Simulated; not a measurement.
Computed results, one entry a study.

**Zn in Al(100), 2x2: scattering by a point defect**

The cell holds 48 atoms: 47 Al and 1 Zn. Its edges and angles: a = 5.725 Å, b = 5.725 Å, c = 24.288 Å, α = 90.0°, β = 90.0°, γ = 90.0°. It derives from Al. Regions: lead, 24 atoms (24 Al); scattering region, 24 atoms (23 Al and 1 Zn). The structure is stacked along c, and the current runs across the ab planes.

| Item | Value |
| --- | --- |
| method | plane-wave DFT, PBE, PAW files; relaxation with the lead's layers held; PAW set soft_1 (and 2 further levels or steps) |
| program | unnamed code |
| settings of one run | cutoff 420 eV, 4×4×1 k-mesh, Fermi-Dirac occupations, smearing width 0.1 eV, face Al(100), defect Zn, site substitutional, lateral cell 2x2, PAW set soft 1 |
| cost | 3 runs, 7.7 min in all on 4 threads of Arm Neoverse V1, shared host (the runs of this entry) |
| notes | This run has no spin polarisation although its electron count is odd. The program’s warnings: symmetry narrowed by constraints. |
| share of channels that pass, rigid | 0.956 |
| area resistance, rigid | 0.0313 fΩ m² |
| resistivity per at.% from the area resistance, times 3/4, rigid | 0.463 µΩ cm |
| share of channels that pass, relaxed | 0.957 |
| area resistance, relaxed | 0.0307 fΩ m² |
| resistivity per at.% from the area resistance, times 3/4, relaxed | 0.455 µΩ cm |

The plane of defects adds 0.031 fΩ m². Scaled to one atomic per cent that is 0.61 µΩ cm as it stands and 0.46 with the factor 3/4 for isotropic scattering on a spherical Fermi surface. These are rough estimates of the dilute value, not bounds. One Zn in each 2x2 cell reflects 4.3 % of the lead's channels.

[Hosts, paths, dates, database ids (printed as entryN), source tags and the programs' standing remarks are cut or masked in the printed files.]
